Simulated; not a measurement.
**Al_N in AlN (F-43m), charge +2**

How does the lattice of AlN (F-43m) respond to Al_N at charge +2, and which states lie at the filling edge? The model is a cell of 54 host atoms with 1 N taken out and 1 Al put in.

Program: an electronic-structure code. Level of theory: plane-wave PAW DFT, r2SCAN; relaxation of all atoms of a defect supercell at fixed charge in a uniform background; PAW set soft_1. Results are calculated unless marked as measured.

**1. Starting point**

The cell holds 54 atoms: 28 Al and 26 N. Its edges and angles: a = 9.269 Å, b = 9.269 Å, c = 9.269 Å, α = 60.0°, β = 60.0°, γ = 60.0°. It derives from AlN (space group F-43m). Nearest the centre at fractional (0.417, 0.417, 0.417): Al28 at 0.00 Å, Al29 at 1.89 Å, Al45 at 1.89 Å, Al33 at 1.89 Å, Al27 at 1.89 Å, N30 at 3.09 Å, N24 at 3.09 Å, N12 at 3.09 Å. The cell carries charge +2.

Structure file:

```xyz
54
Lattice="0.0000 6.5542 6.5542 6.5542 0.0000 6.5542 6.5542 6.5542 0.0000" Properties=species:S:1:pos:R:3 pbc="T T T"
Al    0.0000    0.0000    0.0000
N     1.0924    1.0924    1.0924
Al    2.1847    2.1847    0.0000
N     3.2771    3.2771    1.0924
Al    4.3695    4.3695    0.0000
N     5.4618    5.4618    1.0924
Al    2.1847    0.0000    2.1847
N     3.2771    1.0924    3.2771
Al    4.3695    2.1847    2.1847
N     5.4618    3.2771    3.2771
Al    6.5542    4.3695    2.1847
N     7.6466    5.4618    3.2771
Al    4.3695    0.0000    4.3695
N     5.4618    1.0924    5.4618
Al    6.5542    2.1847    4.3695
N     7.6466    3.2771    5.4618
Al    8.7389    4.3695    4.3695
N     9.8313    5.4618    5.4618
Al    0.0000    2.1847    2.1847
N     1.0924    3.2771    3.2771
Al    2.1847    4.3695    2.1847
N     3.2771    5.4618    3.2771
Al    4.3695    6.5542    2.1847
N     5.4618    7.6466    3.2771
Al    2.1847    2.1847    4.3695
N     3.2771    3.2771    5.4618
Al    4.3695    4.3695    4.3695
Al    5.4618    5.4618    5.4618
Al    6.5542    6.5542    4.3695
N     7.6466    7.6466    5.4618
Al    4.3695    2.1847    6.5542
N     5.4618    3.2771    7.6466
Al    6.5542    4.3695    6.5542
N     7.6466    5.4618    7.6466
Al    8.7389    6.5542    6.5542
N     9.8313    7.6466    7.6466
Al    0.0000    4.3695    4.3695
N     1.0924    5.4618    5.4618
Al    2.1847    6.5542    4.3695
N     3.2771    7.6466    5.4618
Al    4.3695    8.7389    4.3695
N     5.4618    9.8313    5.4618
Al    2.1847    4.3695    6.5542
N     3.2771    5.4618    7.6466
Al    4.3695    6.5542    6.5542
N     5.4618    7.6466    7.6466
Al    6.5542    8.7389    6.5542
N     7.6466    9.8313    7.6466
Al    4.3695    4.3695    8.7389
N     5.4618    5.4618    9.8313
Al    6.5542    6.5542    8.7389
N     7.6466    7.6466    9.8313
Al    8.7389    8.7389    8.7389
N     9.8313    9.8313    9.8313
```

Known beforehand: the electronic dielectric constant, 4.64, and the static one, 8.51, computed on the host (DFPT, PBEsol, on the r2SCAN cell), and a cell off the functional's own equilibrium shifts the ionic part.

The cell's shortest repeat is 9.3 Å.

The total moment is held at 2 μB.

**2. Relaxing the atoms, r2SCAN**

Each atom starts 0.05 Å or so off its site in a random direction: a symmetric start keeps its symmetry, and would miss off-centre moves and Jahn–Teller distortions. Forces are taken at one point at (¼, ¼, ¼). The cell holds 2 electrons fewer than the neutral one, with a uniform background that keeps it neutral on the whole. The moment is locked at 2 μB to get this spin state; other moments, where tried, are runs of their own.

Input file qp2_M2.relax/input.yaml:

```yaml
crystal:
  lattice:
    - [0.0, 2.18472995, 2.18472995]
    - [2.18472995, 0.0, 2.18472995]
    - [2.18472995, 2.18472995, 0.0]
  atoms:
    - { symbol: Al, position: [0.0, 0.0, 0.0] }
    - { symbol: "N", position: [0.25, 0.25, 0.25] }
  supercell: [3, 3, 3]
  defects: [{ substitution: { at: 27, symbol: Al } }]
total_charge: 2
basis:
  ecutwfc: 500
  xc_grid: 2
hamiltonian:
  xc: r2scan
  pseudopotentials: { kind: paw, paw: { folder: soft_1 } }
kpoints:
  mp_grid: { grid: [1, 1, 1], shift: [0.25, 0.25, 0.25] }
magnetization:
  spin_polarized: true
  initial_magnetization: 2
  spin_locking: { lock_magnetization: hard }
scf:
  occupations: { method: fixed }
  max_iter: 80
output:
  forces: true
  charged_corrections: { epsilon: 4.64, static_epsilon: 8.51 }
relax:
  f_tol: 0.02
  max_steps: 80
  random_displacement: { amplitude: 0.05, seed: 9928 }
checkpoint:
  write: "../qp2_M2.relax.run"
  compress: false
  write_wavefunctions: true
  write_every: 100000
```

Started as:

```
$ dft run input.yaml --threads 4 --pin off --max-ram 7536MiB --backend cpu --events-out ev --progress --plain --runs-dir out
```

Numbers of over 12 decimals in the logs are rounded to 6 here.

Output:

```text
[... repeated set-up lines and file paths are left out, and long positions are rounded to six places ...]
Warning: This run holds its total moment fixed (magnetization.spin_locking.lock_magnetization: hard) and mixes its density by anderson or broyden (scf.mixing.algorithm, typed or taken by auto). [...]
Engine: dft, x86_64-unknown-linux-gnu
Pseudopotentials: kind: paw
Pseudopotential: Al, paw, valence charge 3, recommended cutoff 500 eV (meta_gga), soft_1/Al.paw
Pseudopotential: N, paw, valence charge 5, recommended cutoff 500 eV (meta_gga), soft_1/N.paw
Functional definition: r2SCAN
  parameter k0 = 0.174
  parameter k1 = 0.065
  parameter a1 = 4.9479
  exchange = r2scan_x(k0 = k0, k1 = k1, a1 = a1)
  correlation = r2scan_c
Crystal: 54 atoms, lattice volume = 563.102 Å³
Basis set: ecut = 500 eV, 14331 PW (Γ), exchange–correlation on 144×144×144 points (8 copies of the dense FFT grid, shifted against one another)
Bands: 161, of which v1, the nominal top of the filled ones, is band 106 counted from 1 (105 counted from 0)
Symmetry: 1 space group operations
k-points: 1
Non-local potential: Al, projectors of the file, l = 0: 2, l = 1: 2, l = 2: 1
Non-local potential: N, projectors of the file, l = 0: 2, l = 1: 2, l = 2: 1
PAW form: soft (Blöchl's): semilocal exchange-correlation on the pseudo side does not see the compensation charge
PAW frozen core: Al, regenerated for the run's functional (the file was generated under x = pbe(κ = 0.804, μ = 0.219515), c = pbe(β = 0.066725))
PAW frozen core: N, regenerated for the run's functional (the file was generated under x = pbe(κ = 0.804, μ = 0.219515), c = pbe(β = 0.066725))
PAW one-centre angular grid: Al, 302 points (default); XC on 160 Gauss nodes
PAW one-centre angular grid: N, 302 points (default); XC on 160 Gauss nodes
Initial density: superposition of atomic densities (chi_scale 0.1, normalization cell, long waves kept (reshape's long-wave potential 0.31 eV rms))
Starting moments: Σ|m| = 2 μB on 54 of 54 sites
Initial wavefunctions: pseudopotential atomic-orbital guess
Functional: x = r2scan, c = r2scan; τ floored in thin density (d = 2e-4 eV/Å³)
SCF iter   1: F=—  HF=-25246.553357 eV  |F-HF|=—  |Δ(HF+E_count)|=         —  Δρ=7.01e-2 (↑7.00e-2 ↓7.01e-2)  dr2=1.35e2  dr2_τ=3.68e0  dr2_m=2.39e-1  M=2.000 μB ∫|m|=2.016 μB  β_m=1.20  ethr=3.10e-3  ⟨swp⟩=5.0  Hψ=1070  notcnv=0  defer=102
preconditioner: auto → Resta (q_TF=auto, 2.318 Å⁻¹)  ε∞=3.3  [insulator: Δε(μ)=0.259 eV  Ē_g=14.997 eV  n_scr=112 (ndim 8)  ℏωp=22.8 eV  f_vac=0.000  ε∞_Penn≈3.3]
spin=Collinear: Resta preconditioning applied to the charge; magnetization (m = ρ↑ − ρ↓) channel mixes plain (no charge-response kernel on spin).
[...]
Magnetization: 2.0000 μB (107.0000 up, 105.0000 down)
Absolute magnetization: 2.1746 μB (∫|ρ↑−ρ↓|, with the PAW one-centre terms)
Spin contamination: 0.0183 ħ² per cell (⟨S²⟩ above its minimum at these occupations)
Per-site moments (μB) at R_I (Å): [(0.000532978, 0.775294), (0.000399066, 0.776069), (0.0017317, 0.770730), [... 51 left out ...]
Free energy (F): -25229.286130 eV
Harris-Foulkes:  -25229.286130 eV  (|F-HF|=7.47e-9)
Internal energy: -25229.286130 eV  (E = F + TS)
E sigma→0 (E₀):  -25229.286130 eV
Fermi energy:    9.968857 (↑ 9.968857, ↓ 6.897528) eV
--- Per-component energies (eV) ---
  E_band       = 333.945151
  E_kinetic    = 4148.330959
  E_local      = -5654.861022  (includes V_loc(G=0)·N_el)
  E_nonlocal   = 1152.219430
  E_hartree    = 2140.008470
  E_xc         = -2561.069775
  E_vxc        = -3109.170751  (∫ρ·V_xc dr)
  E_paw        = -16680.519324  (= ΣΔE_a)
  E_vpaw       = -647.464705  (= ΣTr[D̂ρ^β])
  E_aug_tail   = -0.000162  (compensation charges beyond the density's cutoff)
  E_vtau       = 164.874707  (kinetic-family band-sum trace: ∫τ·v_τ [+ j·A + Jᵃ·Aᵃ] dr)
  E_ewald      = -7770.942995
  E_core_change = -2.451712  (= ΣΔE_core)
  E_smearing   = -0.000000  (= −TS)
  E_closure    = -0.000000  (closes the sum)
  E_deformation_potential = 34.891269  (in the stress; not in F)
  Σ components = -25229.286130   (vs F -25229.286130, Δ=0.00e0)
--- Forces (eV/Å), atoms counted from 1 ---
  atom   1  Al    -0.00663190     0.01628616     0.00882996
  atom   2  N     -0.00087585    -0.00980422     0.00310201
  [... 9 atoms left out ...]
  atom  12  N     -0.04271667     0.00614575     0.01635171
  [... 3 atoms left out ...]
  atom  16  N      0.00876426    -0.02217529    -0.03354134
  [... 10 atoms left out ...]
  atom  27  Al    -0.05285516     0.05044441     0.11922172
  atom  28  Al     0.04144252    -0.03401596    -0.10666593
  atom  29  Al    -0.02575220     0.02401175     0.02757459
  atom  30  N      0.03259608    -0.00200014     0.00351270
  [... 2 atoms left out ...]
  atom  33  Al    -0.04782980    -0.01660358     0.03838873
  atom  34  N     -0.00433249     0.03125801    -0.00522667
  [... 10 atoms left out ...]
  atom  45  Al     0.04543101    -0.03070489     0.04556638
  atom  46  N      0.03646345     0.01082599     0.02696429
  [... 8 atoms left out ...]
  max |Σ_I F_I| component: 3.14e-2 eV/Å
--- Charged-cell corrections in eV (Makov–Payne, q = +2.000 e, ε = 8.510) ---
  F (periodic)     = -25229.286130  (uncorrected; the corrections below are reported, never added to it)
  E_corr1          = +1.183667  (monopole, q²α_M/2εL)
  F Makov-Payne    = -25228.102464  (F + E_corr1; no measured alignment; for a localised charge, not one spread in a band: unchecked)
  no potential alignment in this run, which stands beside a crystal: run the host's input off dft write-host-input, and read the two finished runs by dft place-levels (neither reads a slab, a wire or a sheet, whose cell leaves a vacuum)
--- Band table (eV) ---
  k-point 0 ↑: bands = ["-9.1030", "-8.4196", "-8.0469", "-7.9465", [... 153 left out ...] "18.3656", "18.4845", "18.5892", "18.7840"]
  k-point 0 ↓: bands = ["-9.0276", "-8.3606", "-7.9822", "-7.8833", [... 153 left out ...] "18.4650", "18.5411", "18.6662", "18.8625"]
End of that report.
Error: SIGTERM received: cancelled by the caller after 10 completed SCF iterations
```

Run time: 23 min. Hardware: 4 threads of AMD EPYC 7571, shared host; peak memory 1.7 GiB.

The run was cut off at the time limit before the relaxation met all its tests.

The program's message: “Error: SIGTERM received: cancelled by the caller after 10 completed SCF iterations”

[Logs are printed without paths, hosts, clocks, repeated set-up lines and the standing remarks that a program may print on its own settings, such as how far it seeks lower states.]

[Hosts, paths, dates, database ids (printed as entryN), source tags and the programs' standing remarks are cut or masked in the printed files.]

[A defect's name tells the site on which it was built; relaxed atoms can leave that site.]

[For some hosts the program warned that the k-mesh of the response run may be too coarse for force constants and the static dielectric constant; such warnings are not shown here.]
